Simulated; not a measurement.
# Dielectric response of RbCl (110) films

Wanted: ε of rocksalt RbCl (110) by finite fields on slabs, and the band edges against the vacuum where run.

Program: an electronic-structure code. Level of theory: plane-wave DFT, PBE, built-in PAW (set soft_1); PAW set soft_1, in the first sound run; inputs show where later runs differ. Results are calculated unless marked as measured.

## Step 1: The structure

The cell holds 10 atoms: 5 Rb and 5 Cl. Cell: a = 4.653 Å, b = 6.580 Å, c = 27.306 Å, α = 90.0°, β = 90.0°, γ = 90.0°. It derives from RbCl (rocksalt RbCl). Vacuum lies along c.

## Step 2: Relaxing the film, 10 atoms, units 5

The structure is relaxed first, because levels and dipoles at a surface follow the positions of the outer atoms.

input.yaml

```yaml
crystal:
  lattice:
    - [4.65276262, 0.0, 0.0]
    - [0.0, 6.58, 0.0]
    - [0.0, 0.0, 27.3055252404]
  atoms:
    - { symbol: Rb, position: [0.5, 0.5, 0.3296036213] }
    - { symbol: Cl, position: [0.5, 0.0, 0.3296036213] }
    - { symbol: Rb, position: [0.0, 0.0, 0.4148018106] }
    - { symbol: Cl, position: [0.0, 0.5, 0.4148018106] }
    - { symbol: Rb, position: [0.5, 0.5, 0.5] }
    - { symbol: Cl, position: [0.5, 0.0, 0.5] }
    - { symbol: Rb, position: [0.0, 0.0, 0.5851981894] }
    - { symbol: Cl, position: [0.0, 0.5, 0.5851981894] }
    - { symbol: Rb, position: [0.5, 0.5, 0.6703963787] }
    - { symbol: Cl, position: [0.5, 0.0, 0.6703963787] }
kpoints:
  mp_grid: { grid: [6, 4, 1] }
hamiltonian:
  xc: pbe
  pseudopotentials: { kind: paw, paw: { folder: soft_1 } }
scf:
  occupations: { method: fixed }
  convergence: { dr2_threshold: 1.0e-09 }
efield:
  axis: 3
  dipole_correction: true
  ramp_position: 0.97
  ramp_width: 0.06
relax:
  f_tol: 0.003
  max_steps: 100
output:
  write_potential: true
  write_density: true
  volumetric_format: npy
```

Started as:

```console
> dft run input.yaml --threads 4 --pin off --max-ram 8192MiB --backend cpu --events-out ev --progress --plain --runs-dir out
```

Numbers of over 12 decimals in the logs are rounded to 6 here.

The program printed:

```text
Engine: dft, aarch64-unknown-linux-gnu
Pseudopotentials: kind: paw
Pseudopotential: Rb, paw, valence charge 9, recommended cutoff 420 eV (normal), soft_1/Rb.paw
Pseudopotential: Cl, paw, valence charge 7, recommended cutoff 420 eV (normal), soft_1/Cl.paw
Functional definition: PBE
  parameter kappa = 0.804
  parameter beta = 0.066725
  exchange = pbe_x(kappa = kappa, mu = beta*pi^2/3)
  correlation = pbe_c(beta = beta)
Crystal: 10 atoms, lattice volume = 835.964 Å³
Basis set: ecut = 420 eV, 16305 PW (Γ), exchange–correlation on 64×90×384 points (8 copies of the dense FFT grid, shifted against one another)
Bands: 50, of which v1, the nominal top of the filled ones, is band 40 counted from 1 (39 counted from 0)
Symmetry: 4 space group operations
k-points: 12 of 24
Non-local potential: Rb, projectors of the file, l = 0: 3, l = 1: 2, l = 2: 2
Non-local potential: Cl, projectors of the file, l = 0: 2, l = 1: 2, l = 2: 1
PAW form: soft (Blöchl's): semilocal exchange-correlation on the pseudo side does not see the compensation charge
PAW one-centre angular grid: Rb, 110 points (default); XC on 64 Gauss nodes
PAW one-centre angular grid: Cl, 110 points (default); XC on 64 Gauss nodes
Initial density: superposition of atomic densities (neutral atoms: chi_scale 0, normalization atom)
Initial wavefunctions: pseudopotential atomic-orbital guess
Functional: x = pbe(κ = 0.804, μ = 0.219515), c = pbe(β = 0.066725)
SCF iter   1: F=—  HF=-21755.892077 eV  |F-HF|=—  |Δ(HF+E_count)|=         —  Δρ=1.80e-2  dr2=8.02e0  ethr=3.10e-3  p=0.000 e·Å  D=2.32e-14 V/Å  ΔV_dip=-0.00 eV  dr2_dipole=9.32e-11  V_vac-E_F(+/−)=9.48/9.48 eV  ⟨swp⟩=6.5  Hψ=2405  notcnv=0  defer=88
efield: sawtooth ramp at fractional position 0.9700 (set: `efield.ramp_position`, or a place that a band, a saddle search or an elastic batch's reference lends), width 0.0600; the density the first Hamiltonian is built on has a dipole p = 0.000 e·Å; the dipole correction subtracts the counter field D = 2.32e-14 V/Å, which shifts the + side's vacuum level by -0.00 eV against the − side's; the planar-averaged density in the ramp window peaks in size at 3.1e-8 e/Å³
preconditioner: auto → Resta (q_TF=auto, 1.845 Å⁻¹)  ε∞=1.7  [insulator: Δε(μ)=5.767 eV  Ē_g=12.911 eV  n_scr=92 (ndim 8)  ℏωp=10.7 eV  f_vac=0.507  ε∞_Penn≈1.7  vacuum switching on, ρ_ref=1.2e-2 e/Å³]
SCF iter   2: F=—  HF=-21753.072960 eV  |F-HF|=—  |Δ(HF+E_count)|=    2.82e0  Δρ=6.65e-3  dr2=6.41e-1  ethr=3.10e-3  p=0.000 e·Å  D=3.20e-7 V/Å  ΔV_dip=-0.00 eV  dr2_dipole=1.82e-9  V_vac-E_F(+/−)=6.74/6.74 eV  ⟨swp⟩=4.2  Hψ=1479  notcnv=0  defer=83
density mixer auto → msr1: gapped (density of states about μ 0.00 of a free-electron gas's, 92 screened modes)
SCF iter   3: F=—  HF=-21752.998133 eV  |F-HF|=—  |Δ(HF+E_count)|=   7.48e-2  Δρ=3.28e-3  dr2=1.12e-1  ethr=8.02e-4  p=-0.000 e·Å  D=-1.06e-5 V/Å  ΔV_dip=0.00 eV  dr2_dipole=1.07e-9  V_vac-E_F(+/−)=5.91/5.91 eV  ⟨swp⟩=3.2  Hψ=895  notcnv=0  defer=91
SCF iter   4: F=—  HF=-21753.011301 eV  |F-HF|=—  |Δ(HF+E_count)|=   1.32e-2  Δρ=3.92e-4  dr2=1.34e-3  ethr=1.40e-4  p=0.000 e·Å  D=1.04e-5 V/Å  ΔV_dip=-0.00 eV  dr2_dipole=2.48e-9  V_vac-E_F(+/−)=5.52/5.52 eV  ⟨swp⟩=3.8  Hψ=828  notcnv=0  defer=96
SCF iter   5: F=—  HF=-21753.011714 eV  |F-HF|=—  |Δ(HF+E_count)|=   4.13e-4  Δρ=1.16e-4  dr2=1.77e-4  ethr=1.68e-6  p=-0.000 e·Å  D=-5.01e-6 V/Å  ΔV_dip=0.00 eV  dr2_dipole=6.56e-10  V_vac-E_F(+/−)=5.50/5.50 eV  ⟨swp⟩=4.2  Hψ=1067  notcnv=0  defer=96
SCF iter   6: F=—  HF=-21753.011740 eV  |F-HF|=—  |Δ(HF+E_count)|=   2.55e-5  Δρ=3.23e-5  dr2=9.58e-6  ethr=2.21e-7  p=0.000 e·Å  D=5.72e-7 V/Å  ΔV_dip=-0.00 eV  dr2_dipole=7.21e-12  V_vac-E_F(+/−)=5.50/5.50 eV  ⟨swp⟩=2.6  Hψ=987  notcnv=0  defer=96
SCF iter   7: F=—  HF=-21753.011753 eV  |F-HF|=—  |Δ(HF+E_count)|=   1.34e-5  Δρ=6.69e-6  dr2=5.33e-7  ethr=1.20e-8  p=-0.000 e·Å  D=-1.42e-7 V/Å  ΔV_dip=0.00 eV  dr2_dipole=3.07e-14  V_vac-E_F(+/−)=5.50/5.50 eV  ⟨swp⟩=2.0  Hψ=959  notcnv=0  defer=95
SCF iter   8: F=—  HF=-21753.011978 eV  |F-HF|=—  |Δ(HF+E_count)|=   2.25e-4  Δρ=2.19e-6  dr2=5.21e-8  ethr=6.66e-10  p=-0.000 e·Å  D=-1.10e-7 V/Å  ΔV_dip=0.00 eV  dr2_dipole=1.91e-13  V_vac-E_F(+/−)=5.50/5.50 eV  ⟨swp⟩=2.0  Hψ=1004  notcnv=0  defer=95
SCF iter   9: F=—  HF=-21753.011978 eV  |F-HF|=—  |Δ(HF+E_count)|=   5.10e-9  Δρ=6.70e-7  dr2=4.31e-9  ethr=6.51e-11  p=0.000 e·Å  D=6.20e-8 V/Å  ΔV_dip=-0.00 eV  dr2_dipole=1.77e-13  V_vac-E_F(+/−)=5.50/5.50 eV  ⟨swp⟩=2.0  Hψ=966  notcnv=0  defer=95
SCF iter  10: F=-21753.011978 eV  HF=-21753.011978 eV  |F-HF|=2.40e-10  |Δ(HF+E_count)|=  1.89e-10  Δρ=1.45e-7  dr2=2.43e-10  ethr=1.25e-12  p=-0.000 e·Å  D=-6.25e-8 V/Å  ΔV_dip=0.00 eV  dr2_dipole=9.73e-14  V_vac-E_F(+/−)=5.50/5.50 eV  ⟨swp⟩=8.5  Hψ=3704  notcnv=0
SCF 1 converged in 10 iterations: F = -21753.011978 eV  dr2 = 2.43e-10
  greatest PAW one-centre occupation: 0.973 electrons in one spin orbital (limit 2), on the Rb atom at site 6 (counted from 0), in its partial waves of l = 0
relax step   1: F+E_penalty+E_count = -21753.01197830 eV  Δ(F+E_penalty+E_count) = +0.000e0 eV  max|allowed force component| = 1.522e-1 eV/Å  Δτ_max = 0.0000 Å  (10 SCF iters, accepted)
Initial density: handed on by an earlier stage of this run
Initial wavefunctions: those handed on with the density
iter 1 solved again at ethr=3.39e-5 eV; its pass at ethr=3.10e-3 eV (dr2=2.71e-2 eV) is discarded
SCF iter   1: F=—  HF=-21753.040624 eV  |F-HF|=—  |Δ(HF+E_count)|=         —  Δρ=8.94e-4  dr2=2.32e-2  ethr=3.39e-5  p=-0.000 e·Å  D=-6.25e-8 V/Å  ΔV_dip=0.00 eV  dr2_dipole=1.14e-14  V_vac-E_F(+/−)=5.54/5.54 eV  ⟨swp⟩=2.6  Hψ=1974  notcnv=0  defer=93
efield: sawtooth ramp at fractional position 0.9700 (set: `efield.ramp_position`, or a place that a band, a saddle search or an elastic batch's reference lends), width 0.0600; the density the first Hamiltonian is built on has a dipole p = -0.000 e·Å; the dipole correction subtracts the counter field D = -6.25e-8 V/Å, which shifts the + side's vacuum level by +0.00 eV against the − side's; the planar-averaged density in the ramp window peaks in size at 3.6e-7 e/Å³
preconditioner: auto → Resta (q_TF=auto, 1.845 Å⁻¹)  ε∞=1.8  [insulator: Δε(μ)=4.103 eV  Ē_g=12.060 eV  n_scr=92 (ndim 8)  ℏωp=10.7 eV  f_vac=0.555  ε∞_Penn≈1.8  vacuum switching on, ρ_ref=1.1e-2 e/Å³]
[...]
SCF iter   7: F=-21753.041223 eV  HF=-21753.041223 eV  |F-HF|=1.04e-9  |Δ(HF+E_count)|=   8.38e-9  Δρ=3.85e-7  dr2=9.43e-10  ethr=1.25e-12  p=-0.000 e·Å  D=-4.58e-8 V/Å  ΔV_dip=0.00 eV  dr2_dipole=4.11e-14  V_vac-E_F(+/−)=5.61/5.61 eV  ⟨swp⟩=8.8  Hψ=3741  notcnv=0
SCF 3 converged in 7 iterations: F = -21753.041223 eV  dr2 = 9.43e-10
relax step   3: F+E_penalty+E_count = -21753.04122299 eV  Δ(F+E_penalty+E_count) = -5.688e-3 eV  max|allowed force component| = 9.648e-3 eV/Å  Δτ_max = 0.0455 Å  (7 SCF iters, accepted)
SCF iter   1: F=—  HF=-21753.041088 eV  |F-HF|=—  |Δ(HF+E_count)|=         —  Δρ=4.92e-5  dr2=6.99e-5  ethr=1.20e-6  p=-0.000 e·Å  D=-4.58e-8 V/Å  ΔV_dip=0.00 eV  dr2_dipole=2.46e-14  V_vac-E_F(+/−)=5.61/5.61 eV  ⟨swp⟩=3.2  Hψ=1063  notcnv=0  defer=96
efield: sawtooth ramp at fractional position 0.9700 (set: `efield.ramp_position`, or a place that a band, a saddle search or an elastic batch's reference lends), width 0.0600; the density the first Hamiltonian is built on has a dipole p = -0.000 e·Å; the dipole correction subtracts the counter field D = -4.58e-8 V/Å, which shifts the + side's vacuum level by +0.00 eV against the − side's; the planar-averaged density in the ramp window peaks in size at 3.2e-7 e/Å³
preconditioner: auto → Resta (q_TF=auto, 1.845 Å⁻¹)  ε∞=1.8  [insulator: Δε(μ)=4.161 eV  Ē_g=12.106 eV  n_scr=92 (ndim 8)  ℏωp=10.7 eV  f_vac=0.554  ε∞_Penn≈1.8  vacuum switching on, ρ_ref=1.1e-2 e/Å³]
SCF iter   2: F=—  HF=-21753.041063 eV  |F-HF|=—  |Δ(HF+E_count)|=   2.45e-5  Δρ=2.30e-5  dr2=6.99e-6  ethr=8.74e-8  p=-0.000 e·Å  D=-1.45e-8 V/Å  ΔV_dip=0.00 eV  dr2_dipole=4.09e-15  V_vac-E_F(+/−)=5.61/5.61 eV  ⟨swp⟩=2.0  Hψ=876  notcnv=0  defer=93  κ⁻¹=1.0e0(r=1)
density mixer auto → broyden: gapped, where msr1 would fit the directions that read negative (density of states about μ 0.00 of a free-electron gas's, 92 screened modes)
SCF iter   3: F=—  HF=-21753.041295 eV  |F-HF|=—  |Δ(HF+E_count)|=   2.32e-4  Δρ=1.06e-5  dr2=1.14e-6  ethr=8.74e-9  p=0.000 e·Å  D=2.78e-9 V/Å  ΔV_dip=-0.00 eV  dr2_dipole=9.74e-15  V_vac-E_F(+/−)=5.61/5.61 eV  ⟨swp⟩=2.8  Hψ=924  notcnv=0  defer=70  κ⁻¹=3.0e-2(r=2)
SCF iter   4: F=—  HF=-21753.041295 eV  |F-HF|=—  |Δ(HF+E_count)|=   6.80e-8  Δρ=2.09e-6  dr2=2.42e-8  ethr=1.42e-9  p=0.000 e·Å  D=3.86e-8 V/Å  ΔV_dip=-0.00 eV  dr2_dipole=2.47e-14  V_vac-E_F(+/−)=5.61/5.61 eV  ⟨swp⟩=2.2  Hψ=755  notcnv=0  defer=70  κ⁻¹=1.2e-3(r=3)
SCF iter   5: F=—  HF=-21753.041295 eV  |F-HF|=—  |Δ(HF+E_count)|=   1.60e-8  Δρ=7.67e-7  dr2=3.21e-9  ethr=3.03e-11  p=-0.000 e·Å  D=-1.79e-9 V/Å  ΔV_dip=0.00 eV  dr2_dipole=5.23e-14  V_vac-E_F(+/−)=5.61/5.61 eV  ⟨swp⟩=2.2  Hψ=975  notcnv=0  defer=70  κ⁻¹=1.3e-4(r=4)
SCF iter   6: F=-21753.041295 eV  HF=-21753.041295 eV  |F-HF|=9.46e-11  |Δ(HF+E_count)|=   4.02e-9  Δρ=1.48e-7  dr2=1.26e-10  ethr=1.25e-12  p=0.000 e·Å  D=6.71e-8 V/Å  ΔV_dip=-0.00 eV  dr2_dipole=7.26e-15  V_vac-E_F(+/−)=5.61/5.61 eV  ⟨swp⟩=8.0  Hψ=3544  notcnv=0
SCF 4 converged in 6 iterations: F = -21753.041295 eV  dr2 = 1.26e-10
  greatest PAW one-centre occupation: 0.973 electrons in one spin orbital (limit 2), on the Rb atom at site 2 (counted from 0), in its partial waves of l = 0
relax step   4: F+E_penalty+E_count = -21753.04129477 eV  Δ(F+E_penalty+E_count) = -7.177e-5 eV  max|allowed force component| = 9.707e-4 eV/Å  Δτ_max = 0.0051 Å  (6 SCF iters, accepted)
NSCF: frozen V_eff on 12 k-points
the search or the solves at the SCF's close may have found levels that the self-consistency loop had missed (the run counts none). By its estimate they hold under 1e-12 electrons; where the run keeps them, the occupations were computed again with them
the band table was solved once a step of the walk had ended and its energy, with any forces and stress, was formed, with the checks that follow a solve (4032 applications of the Hamiltonian). They found nothing against the state; the energy, forces and stress were not computed again (output.eigenvalues in the input reference)
WARN: The output density's exchange-correlation potential varies sharply where the density is thin. Do not read a vacuum level from v_tot or v_xc, or from such a field of the output density. On a cell that repeats whose density bears no net charge and no dipole along the vacuum's axis use v_es (v_loc + v_h of the components); under efield.dipole_correction with no amplitude use v_es + v_field, which holds any externa [...]
SCF converged after 6 iterations
Stability not checked: this state was not tested for a lower state beside it, because the mixer in use, unlike msr1, does not test its closes by its own steps (another_mixer; see scf.mixing.algorithm and scf.lower_state_search)
Free energy (F): -21753.041295 eV
Harris-Foulkes:  -21753.041295 eV  (|F-HF|=9.46e-11)
Internal energy: -21753.041295 eV  (E = F + TS)
E sigma→0 (E₀):  -21753.041295 eV
Fermi energy:    -2.552445 eV
Dipole field:    D = 0.000000 V/Å  (p = 0.000000 e·Å, saw-weighted, corrected)
Work function:   Φ+ = 5.6091 eV   Φ− = 5.6091 eV
Levels:          The Fermi level and band energies are counted from a zero that moves with the ramp; work functions are not
--- Per-component energies (eV) ---
  E_band       = -858.677036
  E_kinetic    = 1671.975809
  E_local      = -32259.393004  (includes V_loc(G=0)·N_el)
  E_nonlocal   = 1093.294964
  E_hartree    = 15043.362423
  E_xc         = -1162.950465
  E_vxc        = -1235.158404  (∫ρ·V_xc dr)
  E_paw        = -16407.625602  (= ΣΔE_a)
  E_vpaw       = -216.122117  (= ΣTr[D̂ρ^β])
  E_aug_tail   = 0.000452  (compensation charges beyond the density's cutoff)
  E_efield     = 0.000000  (sawtooth field / dipole correction)
  E_vefield    = -0.000000  (∫n·V_field dr)
  E_ewald      = 10268.294128
  E_smearing   = -0.000000  (= −TS)
  E_closure    = 0.000000  (closes the sum)
  Σ components = -21753.041295   (vs F -21753.041295, Δ=0.00e0)
--- Forces (eV/Å), atoms counted from 1 ---
  atom   1  Rb     0.00000000     0.00000000     0.00070204
  atom   2  Cl     0.00000000     0.00000000    -0.00060140
  atom   3  Rb     0.00000000     0.00000000     0.00095008
  atom   4  Cl     0.00000000     0.00000000    -0.00097007
  atom   5  Rb     0.00000000     0.00000000    -0.00000034
  atom   6  Cl     0.00000000     0.00000000     0.00000040
  atom   7  Rb     0.00000000     0.00000000    -0.00095067
  atom   8  Cl     0.00000000     0.00000000     0.00097067
  atom   9  Rb     0.00000000     0.00000000    -0.00070235
  atom  10  Cl     0.00000000     0.00000000     0.00060179
  max |Σ_I F_I| component: 1.51e-7 eV/Å
--- Band table (eV; the first three rows and the last of 12) ---
  k-point 0: bands = [... 36 lower, -2.7784, -2.7235, -2.5695, -2.5524, 1.6094, 1.8241, 2.6763, 3.1975, ... 6 higher]
  k-point 1: bands = [... 36 lower, -2.8112, -2.7315, -2.5799, -2.5631, 1.9094, 2.0641, 2.9598, 3.3533, ... 6 higher]
  k-point 2: bands = [... 36 lower, -2.8137, -2.7402, -2.5901, -2.5737, 2.2992, 2.3898, 3.2548, 3.3900, ... 6 higher]
  k-point 11: bands = [... 36 lower, -2.8897, -2.8608, -2.7327, -2.7308, 3.5800, 3.5821, 4.1583, 4.1619, ... 6 higher]
--- Relaxed structure (4 steps of the walk, 4 accepted, 0 SCFs on fresh bases) ---
  F+E_penalty+E_count = -21753.04129477 eV   max|allowed force component| = 9.707e-4 eV/Å
  atoms:
    - { symbol: Rb, position: [0.5, 0.5, 0.328494] }
    - { symbol: Cl, position: [0.5, 0.0, 0.326943] }
    - { symbol: Rb, position: [0.0, 0.0, 0.410397] }
    - { symbol: Cl, position: [0.0, 0.5, 0.410879] }
    - { symbol: Rb, position: [0.5, 0.5, 0.500000] }
    - { symbol: Cl, position: [0.5, 0.0, 0.500000] }
    - { symbol: Rb, position: [0.0, 0.0, 0.589603] }
    - { symbol: Cl, position: [0.0, 0.5, 0.589121] }
    - { symbol: Rb, position: [0.5, 0.5, 0.671506] }
    - { symbol: Cl, position: [0.5, 0.0, 0.673057] }
```

It took 40 s on 4 threads of Arm Neoverse V1, shared host; peak memory 1.3 GiB; 2.6 min of CPU time.

The steps of the relaxation:

```
step  energy less that of the first step (eV)  largest force component (eV/Å)
   1                                   0.0000                          0.1522
   2                                  -0.0236                          0.0750
   3                                  -0.0292                          0.0096
   4                                  -0.0293                          0.0010
```

The run keeps the 4 symmetry operations that it works with, so distortions that break them were not tested.

The atoms that moved most (Å):

```
atom     dx     dy      dz  length
 Rb7  0.000  0.000   0.120   0.120
 Rb3  0.000  0.000  -0.120   0.120
 Cl4  0.000  0.000  -0.107   0.107
 Cl8  0.000  0.000   0.107   0.107
 Cl2  0.000  0.000  -0.073   0.073
Cl10  0.000  0.000   0.073   0.073
 Rb9  0.000  0.000   0.030   0.030
 Rb1  0.000  0.000  -0.030   0.030
```

Numbers from this step:

```
gap on the k-mesh             : 4.162 eV
dipole along the normal       : 5.10e-8 e·Å
ionisation energy, upper face : 5.609 eV
electron affinity, upper face : 1.447 eV
```

Running mean over 2.326 Å of the planar mean; the ramp of the sawtooth is left out. Table of electron's electrostatic potential energy less the highest filled level by z:

z (Å), electron's electrostatic potential energy less the highest filled level (eV) and a bar from the least value:
```
      3.5       5.61 ##############################
      4.0       5.61 ##############################
      4.5       5.61 ##############################
      5.0       5.61 ##############################
      5.5       5.61 ##############################
      6.0       5.59 ##############################
      6.5       5.54 ##############################
      7.0       5.27 ############################
      7.5       4.09 ######################
      8.0       1.88 ###########
      8.5       0.45 ####
      9.0       0.10 ##
      9.5      -0.08 #
     10.0      -0.28 
     10.5      -0.18 #
     11.0       0.00 #
     11.5       0.10 ##
     12.0       0.38 ###
     12.5       0.56 ####
     13.0       0.28 ###
     13.5       0.10 ##
     14.0       0.13 ##
     14.5       0.42 ####
     15.0       0.55 ####
     15.5       0.24 ###
     16.0       0.06 ##
     16.5      -0.05 #
     17.0      -0.26 
     17.5      -0.23 
     18.0       0.00 #
     18.5       0.18 ##
     19.0       0.83 ######
     19.5       2.76 ###############
     20.0       4.72 #########################
     20.5       5.43 #############################
     21.0       5.57 ##############################
     21.5       5.60 ##############################
     22.0       5.61 ##############################
     22.5       5.61 ##############################
     23.0       5.61 ##############################
     23.5       5.61 ##############################
     24.0       5.61 ##############################
```

The relaxation took 4 steps and lowered the energy by 0.029 eV; the largest force on the free atoms ends at 9.7e-4 eV/Å.

The gap is 4.16 eV, with the valence edge 5.61 eV and the conduction edge 1.45 eV under the upper vacuum level.

[end of part 1 of 6]

[Logs are printed without paths, hosts, clocks, repeated set-up lines and the standing remarks that a program may print on its own settings, such as how far it seeks lower states.]

[Hosts, paths, dates, database ids (printed as entryN), source tags and the programs' standing remarks are cut or masked in the printed files.]

[Maps of the electrostatic potential energy from the program leave out the sawtooth potential of an applied field or a dipole correction, so their vacuum need not be flat; planar profiles and work functions include it.]
